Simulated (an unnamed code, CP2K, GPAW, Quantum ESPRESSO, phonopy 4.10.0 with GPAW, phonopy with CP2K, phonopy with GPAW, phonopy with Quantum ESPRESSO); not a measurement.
# CdAgBr3 (Pm-3m): zone-centre modes from displaced atoms, part 2 of 3

Aim: the zone-centre modes of CdAgBr3 (Pm-3m) from the forces on displaced atoms, in more than one program.

Quantum ESPRESSO 7.5; DFT LDA, scalar-relativistic, plane waves, PseudoDojo norm-conserving pseudopotentials (first level; the others are named where they enter).

So far, highest optical zone-centre mode (no LO-TO term) (cm⁻¹): step 5 (force constants by phonopy, Quantum ESPRESSO LDA (own cell)) 213.

The structure was built from a prototype and need not be the compound's stable phase.

**8. From forces to phonons, GPAW LDA (own cell)**

Level of this step: DFT LDA, scalar-relativistic, plane waves, GPAW PAW setups (phonopy 4.10.0 with GPAW).

The input, phonons.py:

```python
import numpy as np
import phonopy

ph = phonopy.load('phonopy_disp.yaml', produce_fc=False, is_nac=False)
f = np.load('forces.npy')
ph.forces = f - f.mean(axis=1, keepdims=True)
ph.produce_force_constants()
ph.symmetrize_force_constants()
ph.run_qpoints([[0, 0, 0]])
print('THz', np.round(ph.qpoints.frequencies[0], 3))
ph.set_irreps([0, 0, 0], degeneracy_tolerance=0.05)
ph.show_irreps()
```

Launch:

```console
python phonons.py
```

What it wrote:

```text
THz [-2.557 -2.557 -2.557 -2.231 -2.231 -2.231 -0.     0.     0.     0.836
  0.836  0.836  6.399  6.399  6.399]

-------------------------------
  Irreducible representations
-------------------------------
q-point: [0. 0. 0.]
Point group: m-3m
Point group at q-point: m-3m

Original rotation matrices:

     1         2         3         4         5         6
 --------  --------  --------  --------  --------  --------
  1  0  0  -1  0  0   0 -1  0   0  1  0  -1  0  0   1  0  0
  0  1  0   0 -1  0   1  0  0  -1  0  0   0 -1  0   0  1  0
  0  0  1   0  0 -1   0  0  1   0  0 -1   0  0  1   0  0 -1

     7         8         9        10        11        12
 --------  --------  --------  --------  --------  --------
  0  1  0   0 -1  0   1  0  0  -1  0  0   0 -1  0   0  1  0
 -1  0  0   1  0  0   0 -1  0   0  1  0  -1  0  0   1  0  0
  0  0  1   0  0 -1   0  0 -1   0  0  1   0  0 -1   0  0  1

    13        14        15        16        17        18
 --------  --------  --------  --------  --------  --------
 -1  0  0   1  0  0   0  1  0   0 -1  0   0  0  1   0  0 -1
  0  1  0   0 -1  0   1  0  0  -1  0  0   1  0  0  -1  0  0
  0  0 -1   0  0  1   0  0 -1   0  0  1   0  1  0   0 -1  0

    19        20        21        22        23        24
 --------  --------  --------  --------  --------  --------
  0  0  1   0  0 -1   0  0  1   0  0 -1   0  0  1   0  0 -1
  0 -1  0   0  1  0  -1  0  0   1  0  0   0  1  0   0 -1  0
  1  0  0  -1  0  0   0 -1  0   0  1  0  -1  0  0   1  0  0

    25        26        27        28        29        30
 --------  --------  --------  --------  --------  --------
  0  0 -1   0  0  1   0  0 -1   0  0  1   0  0 -1   0  0  1
  1  0  0  -1  0  0   0 -1  0   0  1  0  -1  0  0   1  0  0
  0 -1  0   0  1  0  -1  0  0   1  0  0   0  1  0   0 -1  0

    31        32        33        34        35        36
 --------  --------  --------  --------  --------  --------
  0  0 -1   0  0  1   0  1  0   0 -1  0   1  0  0  -1  0  0
[...]
37        38        39        40        41        42
 --------  --------  --------  --------  --------  --------
[...]
43        44        45        46        47        48
 --------  --------  --------  --------  --------  --------
[...]
Transformation matrix:

 1.000  0.000  0.000
 0.000  1.000  0.000
 0.000  0.000  1.000

Rotation matrices after transformation matrix:

     E         i        C4        S4       C4^2       sgh
 --------  --------  --------  --------  --------  --------
[...]
C4        S4       C4^2       sgh       C2        sgd
 --------  --------  --------  --------  --------  --------
[...]
C4^2       sgh       C2        sgd       C3        S6
 --------  --------  --------  --------  --------  --------
[...]
C2        sgd       C3        S6        C4        S4
 --------  --------  --------  --------  --------  --------
[...]
C3        S6        C2        sgd       C3        S6
 --------  --------  --------  --------  --------  --------
[...]
C4        S4        C3        S6        C4        S4
 --------  --------  --------  --------  --------  --------
[...]
0  1  0   0 -1  0   0  0  1   0  0 -1   0  0  1   0  0 -1
  1  0  0  -1  0  0   1  0  0  -1  0  0   0 -1  0   0  1  0

    C3        S6        C2        sgd       C3        S6
 --------  --------  --------  --------  --------  --------
  0 -1  0   0  1  0  -1  0  0   1  0  0   0 -1  0   0  1  0
  0  0  1   0  0 -1   0  0  1   0  0 -1   0  0 -1   0  0  1
 -1  0  0   1  0  0   0  1  0   0 -1  0   1  0  0  -1  0  0

    C2        sgd       C3        S6        C4        S4
 --------  --------  --------  --------  --------  --------
 -1  0  0   1  0  0   0  1  0   0 -1  0   1  0  0  -1  0  0
  0  0 -1   0  0  1   0  0 -1   0  0  1   0  0 -1   0  0  1
  0 -1  0   0  1  0  -1  0  0   1  0  0   0  1  0   0 -1  0

Character table:

  1 (  -2.557): T1u
    ( 3,   0.0) ( 3, 180.0) ( 1,   0.0) ( 1, 180.0) ( 1, 180.0) ( 1,   0.0)
    ( 1,   0.0) ( 1, 180.0) ( 1, 180.0) ( 1,   0.0) ( 1, 180.0) ( 1,   0.0)
    ( 1, 180.0) ( 1,   0.0) ( 1, 180.0) ( 1,   0.0) ( 0,   0.0) ( 0,   0.0)
    ( 1, 180.0) ( 1,   0.0) ( 0,   0.0) ( 0,   0.0) ( 1,   0.0) ( 1, 180.0)
    ( 0,   0.0) ( 0,   0.0) ( 1, 180.0) ( 1,   0.0) ( 0,   0.0) ( 0,   0.0)
    ( 1,   0.0) ( 1, 180.0) ( 0,   0.0) ( 0,   0.0) ( 1,   0.0) ( 1, 180.0)
    ( 0,   0.0) ( 0,   0.0) ( 1, 180.0) ( 1,   0.0) ( 0,   0.0) ( 0,   0.0)
    ( 1, 180.0) ( 1,   0.0) ( 0,   0.0) ( 0,   0.0) ( 1,   0.0) ( 1, 180.0)

  4 (  -2.231): T2u
    ( 3,   0.0) ( 3, 180.0) ( 1, 180.0) ( 1,   0.0) ( 1, 180.0) ( 1,   0.0)
    ( 1, 180.0) ( 1,   0.0) ( 1, 180.0) ( 1,   0.0) ( 1,   0.0) ( 1, 180.0)
    ( 1, 180.0) ( 1,   0.0) ( 1,   0.0) ( 1, 180.0) ( 0,   0.0) ( 0,   0.0)
    ( 1,   0.0) ( 1, 180.0) ( 0,   0.0) ( 0,   0.0) ( 1, 180.0) ( 1,   0.0)
    ( 0,   0.0) ( 0,   0.0) ( 1,   0.0) ( 1, 180.0) ( 0,   0.0) ( 0,   0.0)
    ( 1, 180.0) ( 1,   0.0) ( 0,   0.0) ( 0,   0.0) ( 1, 180.0) ( 1,   0.0)
    ( 0,   0.0) ( 0,   0.0) ( 1,   0.0) ( 1, 180.0) ( 0,   0.0) ( 0,   0.0)
    ( 1,   0.0) ( 1, 180.0) ( 0,   0.0) ( 0,   0.0) ( 1, 180.0) ( 1,   0.0)

  7 (  -0.000): T1u
[...]
10 (   0.836): T1u
[...]
13 (   6.399): T1u
    ( 3,   0.0) ( 3, 180.0) ( 1,   0.0) ( 1, 180.0) ( 1, 180.0) ( 1,   0.0)
    ( 1,   0.0) ( 1, 180.0) ( 1, 180.0) ( 1,   0.0) ( 1, 180.0) ( 1,   0.0)
    ( 1, 180.0) ( 1,   0.0) ( 1, 180.0) ( 1,   0.0) ( 0,   0.0) ( 0,   0.0)
    ( 1, 180.0) ( 1,   0.0) ( 0,   0.0) ( 0,   0.0) ( 1,   0.0) ( 1, 180.0)
    ( 0,   0.0) ( 0,   0.0) ( 1, 180.0) ( 1,   0.0) ( 0,   0.0) ( 0,   0.0)
    ( 1,   0.0) ( 1, 180.0) ( 0,   0.0) ( 0,   0.0) ( 1,   0.0) ( 1, 180.0)
    ( 0,   0.0) ( 0,   0.0) ( 1, 180.0) ( 1,   0.0) ( 0,   0.0) ( 0,   0.0)
    ( 1, 180.0) ( 1,   0.0) ( 0,   0.0) ( 0,   0.0) ( 1,   0.0) ( 1, 180.0)
```

Numbers from this step:

```
highest optical zone-centre mode (no LO-TO term) : 213.4 cm⁻¹
lowest optical zone-centre mode                  : -85.3 cm⁻¹
```

No LO-TO term; unit eigenvectors of the mass-weighted matrix. Modes at Γ, with each element's share of the kinetic energy (negative means imaginary):

| mode | frequency (cm⁻¹) | symmetry | Ag % | Cd % | Br % |
| --- | --- | --- | --- | --- | --- |
| 1 | -85.3 | T1u | 59 | 0 | 41 |
| 2 | -85.3 | T1u | 59 | 0 | 41 |
| 3 | -85.3 | T1u | 59 | 0 | 41 |
| 4 | -74.4 | T2u | 0 | 0 | 100 |
| 5 | -74.4 | T2u | 0 | 0 | 100 |
| 6 | -74.4 | T2u | 0 | 0 | 100 |
| 7 | 0.0 | T1u | 23 | 24 | 52 |
| 8 | 0.0 | T1u | 23 | 24 | 52 |
| 9 | 0.0 | T1u | 23 | 24 | 52 |
| 10 | 27.9 | T1u | 18 | 48 | 34 |
| 11 | 27.9 | T1u | 18 | 48 | 34 |
| 12 | 27.9 | T1u | 18 | 48 | 34 |
| 13 | 213.4 | T1u | 0 | 27 | 73 |
| 14 | 213.4 | T1u | 0 | 27 | 73 |
| 15 | 213.4 | T1u | 0 | 27 | 73 |

The highest optical mode goes from 212.7 cm⁻¹ in the first level to 213.4 cm⁻¹ in its own cell, of the same volume.

**9. Side by side: Quantum ESPRESSO LDA PseudoDojo 94 (own cell) and GPAW LDA 500 (own cell)**

Modes are matched by rank at each shared wavevector, so modes of unlike symmetry can be paired where their order differs.

Numbers from this step:

| Item | Value |
| --- | --- |
| root-mean-square difference | 0.53 cm⁻¹ |
| largest difference | 0.72 cm⁻¹ |

Mode numbers are those of the first run; the acoustic modes at Γ are left out. Frequencies side by side, by row:

```
q (reciprocal lattice)  mode  Quantum ESPRESSO LDA PseudoDojo 94 (own cell) (cm⁻¹)  GPAW LDA 500 (own cell) (cm⁻¹)
                 0 0 0     1                                                -85.61                           -85.3
                 0 0 0     2                                                -85.61                           -85.3
                 0 0 0     3                                                -85.61                           -85.3
                 0 0 0     4                                                -74.44                          -74.42
                 0 0 0     5                                                -74.44                          -74.42
                 0 0 0     6                                                -74.44                          -74.42
                 0 0 0    10                                                 27.19                           27.89
                 0 0 0    11                                                 27.19                           27.89
                 0 0 0    12                                                 27.19                           27.89
                 0 0 0    13                                                 212.7                           213.4
                 0 0 0    14                                                 212.7                           213.4
                 0 0 0    15                                                 212.7                           213.4
```

The largest difference on the solved modes is 0.72 cm⁻¹, 0.34 % of the first level's highest frequency.

**10. Displaced cells, GPAW LDA dzp**

Atomic orbitals (dzp) on a grid make a smaller and less complete basis than plane waves.

This step: DFT LDA, scalar-relativistic, numerical atomic orbitals (dzp), GPAW PAW setups (GPAW 26.7.0).

The input, forces.py:

```python
import os
import numpy as np
from ase.io import read, write
from gpaw import GPAW, FermiDirac
from glob import glob
from ase.parallel import parprint, world

def calculator(label):
    return GPAW(mode='lcao', basis='dzp', h=0.14, xc='LDA', kpts={'size': (6, 6, 6), 'gamma': True},
                occupations=FermiDirac(0.01), convergence={'density': 1e-7}, maxiter=200, txt=label + '.txt')

forces = []
for name in sorted(glob('POSCAR-*')):
    atoms = read(name, format='vasp')
    atoms.calc = calculator(name.replace('POSCAR', 'disp'))
    forces.append(atoms.get_forces())
    parprint(name, 'energy', round(atoms.get_potential_energy(), 6), 'eV  largest force', round(float(abs(forces[-1]).max()), 5), 'eV/A', flush=True)
if world.rank == 0:
    np.save('forces.npy', np.array(forces))
```

The input, POSCAR:

```
Ag Cd Br
 1.0000000000000000
     5.2486372000000010    0.0000000000000000    0.0000000000000000
     0.0000000000000000    5.2486372000000010    0.0000000000000000
     0.0000000000000000    0.0000000000000000    5.2486372000000010
 Ag  Cd  Br 
   1   1   3
Direct
  0.0000000000000000  0.0000000000000000  0.0000000000000000
  0.5000000000000000  0.5000000000000000  0.5000000000000000
  0.5000000000000000  0.5000000000000000  0.0000000000000000
  0.5000000000000000  0.0000000000000000  0.5000000000000000
  0.0000000000000000  0.5000000000000000  0.5000000000000000
```

The input, displace.py:

```python
import phonopy
from phonopy.interface.calculator import read_crystal_structure, write_supercells_with_displacements

cell, info = read_crystal_structure('POSCAR', interface_mode='vasp')
ph = phonopy.Phonopy(cell, supercell_matrix=[1, 1, 1], primitive_matrix='P')
ph.generate_displacements(distance=0.02)
write_supercells_with_displacements('vasp', ph.supercell, ph.supercells_with_displacements)
ph.save('phonopy_disp.yaml')
print(len(ph.supercells_with_displacements), 'displaced supercells of', len(ph.supercell), 'atoms')
```

Launch:

```console
python displace.py
mpirun -n 4 gpaw python forces.py
```

What it wrote:

```text
POSCAR-001 energy -11.157469 eV  largest force 0.04874 eV/A
POSCAR-002 energy -11.156072 eV  largest force 0.14274 eV/A
POSCAR-003 energy -11.156076 eV  largest force 0.14282 eV/A
```

Worked out from the results:

| Quantity | Value |
| --- | --- |
| net force left over, by displaced cell | 0.00423, 0.0068, 0.00405 eV/Å |

The largest force components lie between 0.049 and 0.14 eV/Å.

**11. From forces to phonons, GPAW LDA dzp**

phonons.py is that of step 8.

Launch:

```console
python phonons.py
```

What it wrote:

```text
THz [-2.795 -2.795 -2.795 -2.376 -2.376 -2.376 -1.582 -1.582 -1.582 -0.
 -0.    -0.     6.531  6.531  6.531]

-------------------------------
  Irreducible representations
-------------------------------
q-point: [0. 0. 0.]
Point group: m-3m
Point group at q-point: m-3m

Original rotation matrices:

     1         2         3         4         5         6
 --------  --------  --------  --------  --------  --------
  1  0  0  -1  0  0   0 -1  0   0  1  0  -1  0  0   1  0  0
  0  1  0   0 -1  0   1  0  0  -1  0  0   0 -1  0   0  1  0
  0  0  1   0  0 -1   0  0  1   0  0 -1   0  0  1   0  0 -1

     7         8         9        10        11        12
 --------  --------  --------  --------  --------  --------
[...]
13        14        15        16        17        18
 --------  --------  --------  --------  --------  --------
[...]
37        38        39        40        41        42
[...]
43        44        45        46        47        48
[...]
Transformation matrix:

 1.000  0.000  0.000
 0.000  1.000  0.000
[...]
C2        sgd       C3        S6        C4        S4
[...]
C3        S6        C2        sgd       C3        S6
[...]
C4        S4        C3        S6        C4        S4
[...]
C3        S6        C2        sgd       C3        S6
 --------  --------  --------  --------  --------  --------
[...]
C2        sgd       C3        S6        C4        S4
 --------  --------  --------  --------  --------  --------
[...]
0  0 -1   0  0  1   0  0 -1   0  0  1   0  0 -1   0  0  1
  0 -1  0   0  1  0  -1  0  0   1  0  0   0  1  0   0 -1  0

Character table:

  1 (  -2.795): T1u
    ( 3,   0.0) ( 3, 180.0) ( 1,   0.0) ( 1, 180.0) ( 1, 180.0) ( 1,   0.0)
    ( 1,   0.0) ( 1, 180.0) ( 1, 180.0) ( 1,   0.0) ( 1, 180.0) ( 1,   0.0)
    ( 1, 180.0) ( 1,   0.0) ( 1, 180.0) ( 1,   0.0) ( 0,   0.0) ( 0,   0.0)
[...]
4 (  -2.376): T2u
[...]
7 (  -1.582): T1u
[...]
10 (  -0.000): T1u
[...]
13 (   6.531): T1u
[...]
( 0,   0.0) ( 0,   0.0) ( 1, 180.0) ( 1,   0.0) ( 0,   0.0) ( 0,   0.0)
    ( 1, 180.0) ( 1,   0.0) ( 0,   0.0) ( 0,   0.0) ( 1,   0.0) ( 1, 180.0)
```

Worked out from the results:

| Item | Value |
| --- | --- |
| highest optical zone-centre mode (no LO-TO term) | 217.9 cm⁻¹ |
| lowest optical zone-centre mode | -93.23 cm⁻¹ |

No LO-TO term; unit eigenvectors of the mass-weighted matrix. Modes at Γ, with each element's share of the kinetic energy (negative means imaginary):

| mode | frequency (cm⁻¹) | symmetry | Ag % | Cd % | Br % |
| --- | --- | --- | --- | --- | --- |
| 1 | -93.2 | T1u | 63 | 0 | 37 |
| 2 | -93.2 | T1u | 63 | 0 | 37 |
| 3 | -93.2 | T1u | 63 | 0 | 37 |
| 4 | -79.2 | T2u | 0 | 0 | 100 |
| 5 | -79.2 | T2u | 0 | 0 | 100 |
| 6 | -79.2 | T2u | 0 | 0 | 100 |
| 7 | -52.8 | T1u | 13 | 51 | 36 |
| 8 | -52.8 | T1u | 13 | 51 | 36 |
| 9 | -52.8 | T1u | 13 | 51 | 36 |
| 10 | 0.0 | T1u | 23 | 24 | 52 |
| 11 | 0.0 | T1u | 23 | 24 | 52 |
| 12 | 0.0 | T1u | 23 | 24 | 52 |
| 13 | 217.9 | T1u | 0 | 25 | 75 |
| 14 | 217.9 | T1u | 0 | 25 | 75 |
| 15 | 217.9 | T1u | 0 | 25 | 75 |

The highest optical mode goes from 213 cm⁻¹ in the first level to 218 cm⁻¹ in the same cell.

**12. Side by side: Quantum ESPRESSO LDA PseudoDojo 94 (own cell) and GPAW LDA dzp**

Worked out from the results:

```yaml
root_mean_square_difference: 40.31 cm⁻¹
largest_difference: 79.96 cm⁻¹
```

Optical modes, paired by symmetry label. Frequencies side by side, by row:

```csv
q (reciprocal lattice),mode,Quantum ESPRESSO LDA PseudoDojo 94 (own cell) (cm⁻¹),GPAW LDA dzp (cm⁻¹)
0 0 0,1,-85.61,-93.23
0 0 0,2,-85.61,-93.23
0 0 0,3,-85.61,-93.23
0 0 0,4,-74.44,-79.24
0 0 0,5,-74.44,-79.24
0 0 0,6,-74.44,-79.24
0 0 0,10,27.19,-52.77
0 0 0,11,27.19,-52.77
0 0 0,12,27.19,-52.77
0 0 0,13,212.7,217.9
0 0 0,14,212.7,217.9
0 0 0,15,212.7,217.9
```

The largest difference on the solved modes is 80.0 cm⁻¹, 38 % of the first level's highest frequency, on a mode that goes from 27 to 53i cm⁻¹.

**13. Forces on displaced atoms, CP2K GFN1-xTB**

Extended tight binding keeps a minimal basis and fitted matrix elements, to save cost against DFT; its parameters were fitted to molecules.

This step: GFN1-xTB tight binding, periodic (CP2K 2026.2).

The input, forces.py:

```python
import os
import numpy as np
from ase.io import read, write
from ase.calculators.cp2k import CP2K
from glob import glob

INP = '''&FORCE_EVAL
 &DFT
  &QS
   METHOD xTB
   EPS_DEFAULT 1E-12
   &XTB
    GFN_TYPE 1
    DO_EWALD T
    CHECK_ATOMIC_CHARGES F
   &END
  &END
  &POISSON
   &EWALD
    EWALD_TYPE SPME
    ALPHA 1.0
    GMAX 75
   &END
  &END
  &KPOINTS
   SCHEME MONKHORST-PACK 6 6 6
   GAMMA_CENTERED T
  &END
  &SCF
   EPS_SCF 1E-6
   SCF_GUESS ATOMIC
   ADDED_MOS 10
   &DIAGONALIZATION
   &END
   &MIXING
    METHOD BROYDEN_MIXING
    ALPHA 0.2
    NBUFFER 10
   &END
   &SMEAR
    METHOD FERMI_DIRAC
    ELECTRONIC_TEMPERATURE 300
   &END
  &END
 &END
&END'''

def calculator(label):
    return CP2K(command='mpirun -n 4 cp2k.psmp -s', label=label, xc=None, basis_set=None, basis_set_file=None, potential_file=None,
                pseudo_potential=None, cutoff=None, max_scf=200, poisson_solver=None, stress_tensor=False, print_level='MEDIUM', inp=INP)

forces = []
for name in sorted(glob('POSCAR-*')):
    atoms = read(name, format='vasp')
    atoms.calc = calculator(name.replace('POSCAR', 'disp'))
    forces.append(atoms.get_forces())
    print(name, 'energy', round(atoms.get_potential_energy(), 6), 'eV  largest force', round(float(abs(forces[-1]).max()), 5), 'eV/A', flush=True)
    atoms.calc.close()
np.save('forces.npy', np.array(forces))
```

POSCAR is that of step 10.

displace.py: that of step 10 with these lines changed.

```diff
@@ -5,3 +5,3 @@
 ph = phonopy.Phonopy(cell, supercell_matrix=[1, 1, 1], primitive_matrix='P')
-ph.generate_displacements(distance=0.02)
+ph.generate_displacements(distance=0.03)
 write_supercells_with_displacements('vasp', ph.supercell, ph.supercells_with_displacements)
```

Launch:

```console
python displace.py
python forces.py
```

What it wrote:

```text
POSCAR-001 energy -448.165717 eV  largest force 0.07435 eV/A
POSCAR-002 energy -448.163001 eV  largest force 0.15377 eV/A
POSCAR-003 energy -448.163442 eV  largest force 0.1749 eV/A
```

Numbers from this step:

```
net force left over, by displaced cell : 0, 0, 0 eV/Å
```

The largest force components lie between 0.074 and 0.17 eV/Å.

(Continued in part 3 of 3.)

[Host names and launcher messages were left out of these logs when they were recorded.]

[Logs are printed without paths, hosts, clocks, repeated set-up lines and the standing remarks that a program may print on its own settings, such as how far it seeks lower states.]

[Hosts, paths, dates, database ids (printed as entryN), source tags and the programs' standing remarks are cut or masked in the printed files.]
